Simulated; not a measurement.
# How the smearing shapes the phonons of LaHg (Pm-3m)

Aim: see how the phonons of LaHg (Pm-3m) along the first symmetry line respond to the electronic smearing.

Program: an electronic-structure code. Level of theory: DFT PBEsol, scalar-relativistic, plane waves, PAW. Results are calculated unless marked as measured.

## (1) Starting point

The structure is cubic, space group Pm-3m (No. 221). Conventional cell: a = 3.864 Å, b = 3.864 Å, c = 3.864 Å, α = 90.00°, β = 90.00°, γ = 90.00°. Nearest to La lie 8 Hg at 3.35 Å. Nearest to Hg lie 8 La at 3.35 Å. Farther neighbours are not listed.

## (2) Relaxation

Lattice constant and positions set the bands and the force constants, so the cell is relaxed first.

Contents of input.yaml:

```yaml
crystal:
  lattice:
    - [3.864, 0.0, 0.0]
    - [0.0, 3.864, 0.0]
    - [0.0, 0.0, 3.864]
  atoms:
    - { symbol: La, position: [0.5, 0.5, 0.5] }
    - { symbol: Hg, position: [0.0, 0.0, 0.0] }
kpoints:
  mp_grid: { grid: [8, 8, 8] }
hamiltonian:
  xc: pbesol
scf:
  occupations: { method: gaussian, width: 0.1 }
output:
  forces: true
  stress: true
  eigenvalues: true
  write_density: true
  write_potential: true
  elf: true
  volumetric_format: npy
relax:
  adjacent_minimum: "off"
  f_tol: 0.005
  max_steps: 80
  cell: { stress_tol: 0.05 }
```

The run is started by

```
> dft run input.yaml --threads 4 --pin off --max-ram 8192MiB --backend cpu --events-out ev --progress --plain --runs-dir out
```

Numbers of over 12 decimals in the logs are rounded to 6 here.

The program printed:

```text
[the first part of the log is left out]
  E_xc         = -358.387256
  E_vxc        = -410.389225  (∫ρ·V_xc dr)
  E_paw        = -15128.392216  (= ΣΔE_a)
  E_vpaw       = -507.694462  (= ΣTr[D̂ρ^β])
  E_aug_tail   = 0.000879  (compensation charges beyond the density's cutoff)
  E_ewald      = -3432.246214
  E_core_change = 0.498161  (= ΣΔE_core)
  E_smearing   = -0.017456  (= −TS)
  E_closure    = -0.000000  (closes the sum)
  Σ components = -19830.377914   (vs F -19830.377914, Δ=0.00e0)
--- Forces (eV/Å), atoms counted from 1 ---
  atom   1  La     0.00000000     0.00000000     0.00000000
  atom   2  Hg    -0.00000000    -0.00000000     0.00000000
  max |Σ_I F_I| component: 5.85e-30 eV/Å
--- Stress (GPa, compression-positive) ---
       -0.010406       0.000000       0.000000
       -0.000000      -0.010406       0.000000
        0.000000       0.000000      -0.010406
  P = ⅓ Tr σ = -0.0104 GPa (-0.104 kbar)
--- Band table (eV; the first three rows and the last of 35) ---
  k-point 0: bands = ["-101.6651", "-50.0229", "-50.0229", "-50.0229", "-19.3059", "-2.7208", "-2.7208", "-2.7208", "6.1462", "6.1462", "6.5913", "6.5913", "6.5913", "6.6647", "13.6784", "13.6784", "15.1931", "15.1931", "15.1931", "15.3009"]
  k-point 1: bands = ["-101.6651", "-50.0231", "-50.0229", "-50.0229", "-19.2981", "-2.8365", "-2.7144", "-2.7144", "6.1639", "6.2221", "6.5895", "6.5895", "6.5968", "6.9114", "13.6574", "13.7295", "15.0553", "15.1697", "15.1697", "15.2905"]
  k-point 2: bands = ["-101.6651", "-50.0236", "-50.0228", "-50.0228", "-19.2791", "-3.1009", "-2.6988", "-2.6988", "6.2072", "6.4012", "6.5867", "6.5867", "6.6104", "7.5904", "13.2185", "13.6047", "14.9815", "15.0504", "15.0504", "15.2653"]
  k-point 34: bands = ["-101.6651", "-50.0240", "-50.0240", "-50.0240", "-19.1541", "-3.2266", "-3.2266", "-3.2266", "6.5535", "6.5535", "6.5535", "6.9468", "6.9468", "10.9651", "11.5434", "11.5434", "11.5434", "15.3333", "15.3333", "15.3333"]
--- Relaxed structure (3 steps of the walk, 3 accepted, 1 SCFs on fresh bases) ---
  F+E_penalty+E_count = -19830.37791371 eV   max|allowed force component| = 3.123e-30 eV/Å   (the final SCF, on the basis selected at the relaxed cell)
  cell:  # Å, volume = 56.6702 Å³
    - [3.841064, 0, 0]
    - [0, 3.841064, 0]
    - [0, 0, 3.841064]
  atoms:
    - { symbol: La, position: [0.5, 0.5, 0.5] }
    - { symbol: Hg, position: [0, 0, 0] }
```

Wall time 3.3 s (4 threads of Arm Neoverse V1, shared host); peak memory 0.39 GiB; 12 s of CPU time.

The steps of the relaxation:

| step | energy less that of the first step (eV) | largest force component (eV/Å) | pressure (GPa) | volume (Å³) |
| --- | --- | --- | --- | --- |
| 1 | 0.0000 | 0.0000 | -1.01 | 57.69 |
| 2 | -0.0031 | 0.0000 | 0.37 | 56.31 |
| 3 | -0.0034 | 0.0000 | -0.01 | 56.67 |
| 4 | -0.0033 | 0.0000 | -0.01 | 56.67 |

The log counts 1 steps on a newly chosen plane-wave basis, not all of them marked here; energy and pressure can jump at such steps.

| conventional cell, symmetrised | before | after | change |
| --- | --- | --- | --- |
| a (Å) | 3.864 | 3.841 | -0.6 % |
| b (Å) | 3.864 | 3.841 | -0.6 % |
| c (Å) | 3.864 | 3.841 | -0.6 % |
| volume (Å³/atom) | 28.85 | 28.34 | -1.8 % |

Final coordinates:

```
La Hg
1.0
     3.84106    0.00000    0.00000
     0.00000    3.84106    0.00000
     0.00000    0.00000    3.84106
La Hg
1 1
Direct
  0.50000 0.50000 0.50000
  0.00000 0.00000 0.00000
```

This step gave:

- pressure: -0.01041 GPa
- volume per atom: 28.34 Å³
- metallic on mesh: yes
- gap on the k-mesh: 0 eV

ELF in the ac plane at fractional y = 0.500, with atoms of La within 0.2 Å of it. It is the smooth field of the valence electrons, not physical close to the nuclei.

Values, 14 rows by 14 columns, each cell a mean:
```
0.29 0.29 0.27 0.21 0.15 0.10 0.09 0.08 0.09 0.12 0.17 0.23 0.28 0.29
0.29 0.27 0.22 0.15 0.12 0.13 0.17 0.18 0.16 0.13 0.13 0.17 0.24 0.28
0.26 0.22 0.15 0.14 0.23 0.42 0.55 0.59 0.52 0.35 0.19 0.14 0.17 0.23
0.19 0.15 0.13 0.25 0.52 0.75 0.81 0.82 0.80 0.69 0.44 0.19 0.13 0.17
0.13 0.11 0.17 0.46 0.75 0.82 0.76 0.72 0.78 0.82 0.69 0.35 0.13 0.12
0.09 0.09 0.25 0.63 0.82 0.71 0.37 0.22 0.46 0.78 0.80 0.52 0.16 0.09
0.08 0.09 0.29 0.69 0.82 0.58 0.13 0.03 0.22 0.72 0.82 0.59 0.18 0.08
0.09 0.09 0.26 0.65 0.82 0.67 0.28 0.13 0.37 0.76 0.81 0.55 0.17 0.09
0.11 0.10 0.20 0.53 0.79 0.80 0.67 0.58 0.71 0.82 0.75 0.42 0.13 0.10
0.17 0.14 0.14 0.30 0.61 0.79 0.82 0.82 0.82 0.75 0.52 0.23 0.12 0.15
0.24 0.20 0.14 0.15 0.30 0.53 0.65 0.69 0.63 0.46 0.25 0.14 0.15 0.21
0.28 0.26 0.19 0.14 0.14 0.20 0.26 0.29 0.25 0.17 0.13 0.15 0.22 0.27
0.29 0.29 0.26 0.20 0.14 0.10 0.09 0.09 0.09 0.11 0.15 0.22 0.27 0.29
0.29 0.29 0.28 0.24 0.17 0.11 0.09 0.08 0.09 0.13 0.19 0.26 0.29 0.29
```
Columns run along a (3.8 Å), rows up along c (3.8 Å). Atoms in or near the plane, at fractional coordinates: La at (0.50, 0.50).

Electrostatic potential energy in the ac plane at fractional y = 0.500, with atoms of La within 0.2 Å of it. With pseudopotentials it is smooth inside the atoms' cores, unlike the true potential.

Ten even steps from '0' (-34 eV) to '9' (17 eV), each cell a mean:
```
99999999999999
99999888889999
99998766778999
99987532357899
99874100025789
99862013003789
99851047302689
99862024103689
99873000015789
99886321247899
99988765678999
99998888889999
99999999999999
99999999999999
```
Columns run along a (3.8 Å; values clipped at the 3rd and 97th percentile), rows up along c (3.8 Å). Atoms in or near the plane, at fractional coordinates: La at (0.50, 0.50).

Valence density in the ac plane at fractional y = 0.500, with atoms of La within 0.2 Å of it. It is the smooth field of the valence electrons, not physical close to the nuclei.

Ten even steps from '0' (0.1 e/Å³) to '9' (1.6 e/Å³), each cell a mean:
```
00000000000000
00000000000000
00000122210000
00002466531000
00014899973100
00037999995200
00138988996200
00037998996200
00025999984100
00012578742000
00001233310000
00000001000000
00000000000000
00000000000000
```
Columns run along a (3.8 Å), rows up along c (3.8 Å). Atoms in or near the plane, at fractional coordinates: La at (0.50, 0.50).

The largest force is now zero by symmetry and the largest stress component 0.010 GPa, small enough for phonons.

## (3) Phonons along a line: Fermi–Dirac smearing of 0.1 eV

The smearing blurs the Fermi surface that screens the phonons; a Fermi–Dirac width is an electronic temperature.

Contents of input.yaml:

```yaml
crystal:
  lattice:
    - [3.8410644394, 0.0, 0.0]
    - [0.0, 3.8410644394, 0.0]
    - [0.0, 0.0, 3.8410644394]
  atoms:
    - { symbol: La, position: [0.5, 0.5, 0.5] }
    - { symbol: Hg, position: [0.0, 0.0, 0.0] }
kpoints:
  mp_grid: { grid: [12, 12, 12] }
hamiltonian:
  xc: pbesol
scf:
  occupations: { method: fermi_dirac, width: 0.1 }
output:
  eigenvalues: true
phonons:
  method: dfpt
  qpoints:
    - [0, 0, 0]
    - [0.0, 0.083333333, 0.0]
    - [0.0, 0.166666667, 0.0]
    - [0.0, 0.25, 0.0]
    - [0.0, 0.333333333, 0.0]
    - [0.0, 0.416666667, 0.0]
    - [0.0, 0.5, 0.0]
```

The program printed:

```text
The run solves and reports these wavevectors of phonons.qpoints, in the list's order, at another value: [0.0, 0.083333333, 0.0] as [0.0, 0.083333, 0.0], [0.0, 0.166666667, 0.0] as [0.0, 0.166667, 0.0], [0.0, 0.333333333, 0.0] as [0.0, 0.333333, 0.0], [0.0, 0.416666667, 0.0] as [0.0, 0.416667, 0.0].
[...]
Crystal: 2 atoms, lattice volume = 56.670 Å³
Basis set: ecut = 420 eV, 1141 PW (Γ), exchange–correlation on 54×54×54 points (8 copies of the dense FFT grid, shifted against one another)
Bands: 20, of which v1, the nominal top of the filled ones, is band 16 counted from 1 (15 counted from 0)
Symmetry: 48 space group operations
k-points: 84 of 1728
[...]
SCF iter   1: F=—  HF=-19830.422064 eV  |F-HF|=—  |Δ(HF+E_count)|=         —  Δρ=2.78e-3  dr2=3.01e-3  ethr=1.77e-3  ⟨swp⟩=4.1  Hψ=6701  notcnv=0
[...]
SCF iter   8: F=-19830.420959 eV  HF=-19830.420959 eV  |F-HF|=0.00e0  |Δ(HF+E_count)|=    0.00e0  Δρ=7.71e-8  dr2=3.15e-12  ethr=1.00e-12  ⟨swp⟩=6.9  Hψ=8377  notcnv=0
SCF 1 converged in 8 iterations: F = -19830.420959 eV  dr2 = 3.15e-12
[...]
NSCF: frozen V_eff on 84 k-points
WARN: eigensolver did not converge (k=7): 1 band(s) unlocked after 20 sweeps at ethr=1.06e-12 eV (storage-precision floor; scheduled 1.00e-12 eV) (lowest unlocked band 19, counted from 0; max residual 5.20e-5 eV among the unlocked bands, 5.20e-5 eV over every band; other slots of this pass that fall short are told together in one closing line; warning suppressed until the next SCF loop or pass starts)
WARN: eigensolver did not converge in 10 slots of this pass, the one above among them; of largest residual over every band (k=35): 1 band(s) unlocked (lowest unlocked band 19, counted from 0; max residual 1.68e-3 eV among the unlocked bands, 1.68e-3 eV over every band); of lowest unlocked band (k=7): band 19
[...]
DFPT response loops at q = (0, 0, 0) (fractional): preconditioner auto → Kerker (q_TF=auto, 2.467 Å⁻¹) (partly filled bands, converged f_vac=0.000); β = 1.00, the filter's whole step (`scf.mixing.beta` (0.50) is not read by the response loops under this deck's `scf.mixing.preconditioner`; to damp them name `kerker` or `kerker_dos`, under which they read `scf.mixing.beta`, and type it under 1.00, their step now; both keys bind the ground state too); Broyden in place of MSR1
[...]
SCF converged after 8 iterations
Free energy (F): -19830.420959 eV
[...]
Internal energy: -19830.339597 eV  (E = F + TS)
E sigma→0 (E₀):  -19830.380278 eV
Entropy (-TS):   -0.081362 eV (-40.681 meV/atom)
Fermi energy:    13.728476 eV
[...]
--- Band table (eV; the first three rows and the last of 84) ---
  k-point 0: bands = [... 12 lower, 6.5701, 6.6548, 13.6872, 13.6872, 15.2013, 15.2013, 15.2013, 15.3089]
  k-point 1: bands = [... 12 lower, 6.5726, 6.7659, 13.6778, 13.7228, 15.1367, 15.1919, 15.1919, 15.3041]
  k-point 2: bands = [... 12 lower, 6.5796, 7.0855, 13.6517, 13.6910, 14.9892, 15.1533, 15.1533, 15.2910]
  k-point 83: bands = [... 12 lower, 6.9246, 10.9496, 11.5433, 11.5433, 11.5433, 15.3426, 15.3426, 15.3426]
--- Phonons (Γ-DFPT): 2 representative perturbations + reference (Σ response iterations 6) ---
  ASR residual: 2.951e-4 → 0.000e0 eV/Å²; symmetrization residual: 1.005e-5 eV/Å²
  ASR residual per site (eV/Å²): 2.95e-4 1.09e-4
  Γ frequencies (cm⁻¹): 0.00 0.00 0.00 79.82 79.82 79.82
  non-analytic LO–TO correction: not included (Born effective charges unavailable; polar crystals: no LO–TO splitting at Γ)
--- Phonons (arbitrary-q DFPT): 7 explicit q-points ---
  q = [0, 0, 0] (of the zone-centre solve; hermiticity 1.05e-5, symmetrization 4.07e-11): -0.00 -0.00 0.00 79.82 79.82 79.82
  q = [0, 0.083333, 0] (4 solved perturbations in 1848 linear systems a pass and spin channel, the states on 588 of 1728 k-point pairs; hermiticity 9.96e-6, symmetrization 9.46e-11): 11.60 11.60 18.79 79.58 79.58 79.82
[...]
sum rule: each row above includes the acoustic sum rule's correction from the zone centre's row sums; it moved no ω² by more than (0.76 cm⁻¹)²
```

It took 5.5 min on 4 threads; peak memory 1.8 GiB; 21 min of CPU time.

Each wavevector solved by linear response. Frequency against |q| along the line:

| \|q\| along the line (Å⁻¹) | mode 1 = mode 2 (cm⁻¹) | mode 3 (cm⁻¹) | mode 4 = mode 5 (cm⁻¹) | mode 6 (cm⁻¹) |
| --- | --- | --- | --- | --- |
| 0.000 | 0 | 0 | 79.8 | 79.8 |
| 0.136 | 11.6 | 18.8 | 79.6 | 79.8 |
| 0.273 | 22.8 | 35.6 | 78.9 | 82.2 |
| 0.409 | 33.5 | 48.2 | 76.9 | 87.2 |
| 0.545 | 43.4 | 56.4 | 74.4 | 92.1 |
| 0.682 | 51.0 | 61 | 72.0 | 95.3 |
| 0.818 | 53.9 | 62.6 | 71.1 | 96.4 |

## (4) Phonons along a line: Fermi–Dirac smearing of 0.25 eV

Each wavevector is solved by itself, so no interpolation smooths a dip of the branch.

Changes to input.yaml since step 3:

```diff
@@ -13,3 +13,3 @@
 scf:
-  occupations: { method: fermi_dirac, width: 0.1 }
+  occupations: { method: fermi_dirac, width: 0.25 }
 output:
```

Wider smearing eases the sum over k-points of a metal but moves the result away from its zero-temperature value.

The program printed:

```text
band count auto-derived: 21 (N_el = 31.0; filled up to band 16; 20 by the electrons, moments and atoms)
[...]
Crystal: 2 atoms, lattice volume = 56.670 Å³
Basis set: ecut = 420 eV, 1141 PW (Γ), exchange–correlation on 54×54×54 points (8 copies of the dense FFT grid, shifted against one another)
Bands: 21, of which v1, the nominal top of the filled ones, is band 16 counted from 1 (15 counted from 0)
Symmetry: 48 space group operations
k-points: 84 of 1728
[...]
SCF iter   1: F=—  HF=-19830.612440 eV  |F-HF|=—  |Δ(HF+E_count)|=         —  Δρ=4.18e-3  dr2=8.17e-3  ethr=1.77e-3  ⟨swp⟩=4.8  Hψ=14831  notcnv=0
automatic band count: the SCF goes on with 26 bands, as 21 were too few: the levels above may hold too much charge
[...]
SCF iter   2: F=—  HF=-19830.610132 eV  |F-HF|=—  |Δ(HF+E_count)|=   2.31e-3  Δρ=1.50e-3  dr2=6.94e-4  ethr=2.63e-5  ⟨swp⟩=2.5  Hψ=4475  notcnv=0
[...]
SCF iter   9: F=-19830.609975 eV  HF=-19830.609975 eV  |F-HF|=7.28e-12  |Δ(HF+E_count)|=  7.28e-12  Δρ=3.69e-8  dr2=1.06e-12  ethr=1.00e-12  ⟨swp⟩=5.5  Hψ=8727  notcnv=0
SCF 1 converged in 9 iterations: F = -19830.609975 eV  dr2 = 1.06e-12
[...]
SCF converged after 9 iterations
Free energy (F): -19830.609975 eV
[...]
Internal energy: -19830.172713 eV  (E = F + TS)
E sigma→0 (E₀):  -19830.391344 eV
Entropy (-TS):   -0.437263 eV (-218.631 meV/atom)
Fermi energy:    13.696470 eV
[...]
--- Band table (eV; the first three rows and the last of 84) ---
  k-point 0: bands = [... 12 lower, 6.5481, 6.6465, 13.7057, 13.7057, 15.3012, 15.3012, 15.3012, 15.4208, ... 6 higher]
  k-point 1: bands = [... 12 lower, 6.5506, 6.7579, 13.6965, 13.7408, 15.2326, 15.2892, 15.2892, 15.4157, ... 6 higher]
  k-point 2: bands = [... 12 lower, 6.5575, 7.0781, 13.6709, 13.7056, 15.0777, 15.2403, 15.2403, 15.4017, ... 6 higher]
  k-point 83: bands = [... 12 lower, 6.9009, 10.9382, 11.5470, 11.5470, 11.5470, 15.4557, 15.4557, 15.4557, ... 6 higher]
[...]
ASR residual: 6.374e-4 → 0.000e0 eV/Å²; symmetrization residual: 5.933e-6 eV/Å²
  ASR residual per site (eV/Å²): 6.37e-4 2.34e-4
  Γ frequencies (cm⁻¹): 0.00 0.00 0.00 81.98 81.98 81.98
[...]
--- Phonons (arbitrary-q DFPT): 7 explicit q-points ---
[...]
```

Wall time 7.2 min (4 threads); peak memory 2.2 GiB; 28 min of CPU time.

Each wavevector solved by linear response. Table of frequency by |q| along the line:

| \|q\| along the line (Å⁻¹) | mode 1 = mode 2 (cm⁻¹) | mode 3 (cm⁻¹) | mode 4 = mode 5 (cm⁻¹) | mode 6 (cm⁻¹) |
| --- | --- | --- | --- | --- |
| 0.000 | 0 | 0 | 82.0 | 82.0 |
| 0.136 | 11.7 | 18.6 | 81.5 | 82.7 |
| 0.273 | 23.2 | 35.2 | 80.3 | 85.5 |
| 0.409 | 34.2 | 48.2 | 78.1 | 90.6 |
| 0.545 | 44.2 | 56.7 | 75.3 | 96.5 |
| 0.682 | 52.1 | 61.3 | 72.2 | 102 |
| 0.818 | 55.4 | 62.7 | 70.6 | 104 |

Against step 3 (now smearing width 0.25 eV), the free energy moves by -94.5 meV an atom.

(Part 1 of 2 ends here.)

[Logs are printed without paths, hosts, clocks, repeated set-up lines and the standing remarks that a program may print on its own settings, such as how far it seeks lower states.]

[Hosts, paths, dates, database ids (printed as entryN), source tags and the programs' standing remarks are cut or masked in the printed files.]
